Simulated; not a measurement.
# What other settings do to the phonons of Mo2N monolayer

Which inputs matter for the phonons of Mo2N monolayer, and which break the run?

Calculated with an electronic-structure code; DFT LDA, scalar-relativistic, plane waves, PAW.

This is a report of a sequence of runs, with most program output left out.

**1. Set-up**

The cell holds 3 atoms: 1 N and 2 Mo. Its edges and angles: a = 2.758 Å, b = 2.758 Å, c = 28.600 Å, α = 90.0°, β = 90.0°, γ = 120.0°. Vacuum lies along c.

Structure file:

```cif
data_structure
_symmetry_space_group_name_H-M 'P 1'
_symmetry_Int_Tables_number 1
_cell_length_a 2.7578
_cell_length_b 2.7578
_cell_length_c 28.6000
_cell_angle_alpha 90.000
_cell_angle_beta 90.000
_cell_angle_gamma 120.000
_cell_volume 188.38
loop_
_atom_site_label
_atom_site_type_symbol
_atom_site_fract_x
_atom_site_fract_y
_atom_site_fract_z
_atom_site_occupancy
N1 N 0.00000 0.00000 0.34965 1
Mo2 Mo 0.33333 0.66667 0.39760 1
Mo3 Mo 0.66667 0.33333 0.30171 1
```

**2. Linear response at the zone centre**

The cell comes from relaxations at this level that are not shown. The zone centre comes first: it holds the modes that light can see, as far as symmetry allows. No field response is asked, since the mesh shows no gap.

Contents of input.yaml:

```yaml
crystal:
  lattice:
    - [2.757847435, 0.0, 0.0]
    - [-1.3789237175, 2.3883659385, 0.0]
    - [0.0, 0.0, 28.6]
  atoms:
    - { symbol: "N", position: [0.0, 0.0, 0.3496503497] }
    - { symbol: Mo, position: [0.3333333333, 0.6666666667, 0.3975955887] }
    - { symbol: Mo, position: [0.6666666667, 0.3333333333, 0.3017051106] }
  periodic: [true, true, false]
kpoints:
  mp_grid: { grid: [18, 18, 1] }
hamiltonian:
  xc: lda
scf:
  occupations: { method: methfessel_paxton, width: 0.15 }
output:
  eigenvalues: true
phonons:
  method: dfpt
```

Launch:

```bash
$ dft run input.yaml --threads 8 --pin off --max-ram 14336MiB --backend cpu --events-out ev --progress --plain --runs-dir out
```

It took 41 s on 8 threads of Arm Neoverse V2, shared host; peak memory 1.3 GiB; 4.9 min of CPU time.

Numbers from this step:

- gap on the k-mesh: 0 eV
- sum-rule residual before enforcement: 3.11e-5 eV/Å²
- point group: -3m
- area per atom: 2.196 Å²
- highest optical mode at the zone centre (no LO-TO term): 638.8 cm⁻¹
- lowest optical zone-centre mode: 133.6 cm⁻¹

Patterns of degenerate modes are one choice out of their space. The modes at Γ (shares of kinetic energy by element, %):

```csv
mode,frequency (cm⁻¹),symmetry,N %,Mo %
1,0.0,acoustic,7,93
2,0.0,acoustic,7,93
3,0.0,acoustic,7,93
4,133.6,Eg,0,100
5,133.6,Eg,0,100
6,191.1,A1g,0,100
7,289.8,Eu,93,7
8,289.8,Eu,93,7
9,638.8,A2u,93,7
```

Displacements in mode 4 (133.6 cm⁻¹), the largest set to 1:
```
N1   0.00  0.00  0.00
Mo2 -1.00 -0.95  0.00
Mo3  1.00  0.95  0.00
```

Displacements in mode 9 (638.8 cm⁻¹), the largest set to 1:
```
N1   0.00  0.00  1.00
Mo2  0.00  0.00 -0.07
Mo3  0.00  0.00 -0.07
```

Before it was imposed, the acoustic sum rule was missed by 3.1e-5 eV/Å². Small misses are needed for a sound result but don't prove that mesh and cutoff are converged. The lowest optical mode is real, 134 cm⁻¹.

**3. Phonons on a q mesh**

Stability and thermal properties need the whole zone. Linear response on a 6×6×1 q mesh gives force constants as far as a supercell of that size would.

Edit input.yaml of step 2 so:

```diff
@@ -20 +20,10 @@
   method: dfpt
+  qmesh: [6, 6, 1]
+  temperatures: { t_max: 1000, t_step: 50 }
+  qpath:
+    path:
+      - [0.0, 0.0, 0.0]
+      - [0.5, 0.0, 0.0]
+      - [0.33333333, 0.33333333, 0.0]
+      - [0.0, 0.0, 0.0]
+    npoints: 10
```

Elapsed: 8.4 min, on 8 threads; peak memory 2.7 GiB.

This step gave:

* sum-rule residual before enforcement: 1.19e-4 eV/Å²
* lowest frequency on the path: -38.29 cm⁻¹
* highest frequency on the path or at a solved wavevector: 638.8 cm⁻¹
* lowest mode on the q mesh (acoustic modes at Γ apart): -8.76 cm⁻¹

Frequencies (cm⁻¹) solved at each irreducible wavevector; negative means imaginary. Frequencies by wavevector, by row:

```csv
q in reciprocal lattice units,star,mode 1,mode 2,mode 3,mode 4,mode 5,mode 6,mode 7,mode 8,mode 9
0 0 0,1,0,0,0,133.6,133.6,191.1,289.8,289.8,638.8
0 0.1667 0,6,45.6,72.3,93.5,124.6,155.8,195.8,314.4,382.4,618.8
0 0.3333 0,6,-8.8,121.9,155.4,158.8,193.7,238.3,352,528.9,591.8
0 -0.5 0,3,66.6,146.9,173,205,206.1,256.7,381.6,525.4,614.5
0.1667 0.1667 0,6,63.5,84.4,129.4,132.8,197.8,228.8,339.2,476.3,601.8
0.1667 0.3333 0,12,32.2,136.8,180.3,188.5,219.2,250,413.3,535,588.4
0.3333 0.3333 0,2,109,109,199.7,204.9,204.9,260.4,521.9,521.9,560
```

Symmetry leaves 7 wavevectors to solve. The lowest mode among them, the acoustic zeros apart, lies at q = (0, 0.333, 0) and is slightly imaginary, 8.8i cm⁻¹, too near zero to call. Between them the interpolated path dips to 38i cm⁻¹.

**4. Test: a supercell key**

The change under test: a supercell key. Against the base run the input also has no q mesh and a cap on SCF iterations.

input.yaml, the sections that differ from step 3:

```yaml
scf:
  occupations: { method: methfessel_paxton, width: 0.15 }
  max_iter: 80
phonons:
  method: dfpt
  supercell: [2, 2, 2]
# crystal, kpoints, hamiltonian, output: as in step 3
```

Run time: 0.01 s. Hardware: 8 threads; peak memory 0.09 GiB.

The program refused the input before any cycle.

The program's message: “Error: invalid value for `phonons.supercell`: set with method: dfpt — a finite-displacement knob: the key is read under method: fd alone, which displaces atoms in that supercell; dfpt displaces nothin …”

The fault put into the input: a supercell asked of linear response.

**5. Test: a typed displacement of 0.08 Å**

The change under test: a typed displacement of 0.08 Å. A short step drowns in force noise and a long one picks up anharmonic terms. Against the base run the input also has finite displacements, to which this key belongs, in place of linear response, in a 2×2×1 supercell.

input.yaml, the sections that differ from step 4:

```yaml
scf:
  occupations: { method: methfessel_paxton, width: 0.15 }
phonons:
  method: fd
  supercell: [2, 2, 1]
  temperatures: { t_max: 1000, t_step: 50 }
  qpath:
    path:
      - [0.0, 0.0, 0.0]
      - [0.5, 0.0, 0.0]
      - [0.33333333, 0.33333333, 0.0]
      - [0.0, 0.0, 0.0]
    npoints: 10
  amplitude: 0.08
# crystal, kpoints, hamiltonian, output: as in step 4
```

Run time: 60 s. Hardware: 8 threads; peak memory 3.1 GiB.

The run was cut off at the time limit after its SCF cycle had converged; no result of it is taken.

The program's message: “Warning: RAYON_”

**6. Test: coarser exchange-correlation grid**

The change under test: coarser exchange-correlation grid. A coarse grid for exchange and correlation breaks translation symmetry slightly, which shows in the acoustic modes. Against the base run the input also has a 2×2×1 q mesh.

Edit input.yaml of step 5 so:

```diff
@@ -19,4 +19,4 @@
 phonons:
-  method: fd
-  supercell: [2, 2, 1]
+  method: dfpt
+  qmesh: [2, 2, 1]
   temperatures: { t_max: 1000, t_step: 50 }
@@ -29,2 +29,3 @@
     npoints: 10
-  amplitude: 0.08
+basis:
+  xc_grid: 1
```

The job ended after 58 s (8 threads; peak memory 1.2 GiB; 7.3 min of CPU time).

Numbers from this step:

* sum-rule residual before enforcement: 0.004620 eV/Å²
* lowest frequency on the path: 0 cm⁻¹
* mean frequency: 268 cm⁻¹
* lowest mode on the q mesh (acoustic modes at Γ apart): 66.64 cm⁻¹
* edges of the widest gap between branches, on path and mesh: 256.7, 289.8 cm⁻¹

Frequencies (cm⁻¹) solved at each irreducible wavevector; negative means imaginary. Frequencies by wavevector, by row:

```csv
q in reciprocal lattice units,star,mode 1,mode 2,mode 3,mode 4,mode 5,mode 6,mode 7,mode 8,mode 9
0 0 0,1,0,0,0,133.6,133.6,191.1,289.8,289.8,638.8
0 -0.5 0,3,66.6,146.9,173,205,206.1,256.7,381.6,525.4,614.5
```

Patterns of degenerate modes are one choice out of their space. The modes at Γ (shares of kinetic energy by element, %):

```csv
mode,frequency (cm⁻¹),symmetry,N %,Mo %
1,0.0,acoustic,7,93
2,0.0,acoustic,7,93
3,0.0,acoustic,7,93
4,133.6,Eg,0,100
5,133.6,Eg,0,100
6,191.1,A1g,0,100
7,289.8,Eu,93,7
8,289.8,Eu,93,7
9,638.8,A2u,93,7
```

With coarser exchange-correlation grid the modes at Γ move by less than 0.1 cm⁻¹.

**7. Results**

```
highest optical mode at the zone centre (no LO-TO term), base                              : 639 cm⁻¹
lowest optical zone-centre mode, base                                                      : 134 cm⁻¹
highest optical mode at the zone centre (no LO-TO term), coarser exchange-correlation grid : 639 cm⁻¹
lowest optical zone-centre mode, coarser exchange-correlation grid                         : 134 cm⁻¹
```

In words: With a supercell key the run was refused at the start: a supercell asked of linear response. With a typed displacement of 0.08 Å the run was stopped at its time limit after 60 s, which says nothing on the setting. With coarser exchange-correlation grid the modes at Γ move by less than 0.1 cm⁻¹. With no gap, or one that is small against the smearing, the frequencies hang on the k mesh and the smearing, most of all near Kohn anomalies. The phonon runs are without spin polarisation, although the cell has an odd electron count. In a sheet or slab the interpolated bending branch near Γ is rough, since the rotational sum rule isn't imposed. The starting cell was built on a prototype and not taken from a measurement. These are harmonic frequencies at zero temperature: anharmonic shifts, linewidths and thermal expansion are left out.

[Logs are printed without paths, hosts, clocks, repeated set-up lines and the standing remarks that a program may print on its own settings, such as how far it seeks lower states.]

[Hosts, paths, dates, database ids (printed as entryN), source tags and the programs' standing remarks are cut or masked in the printed files.]
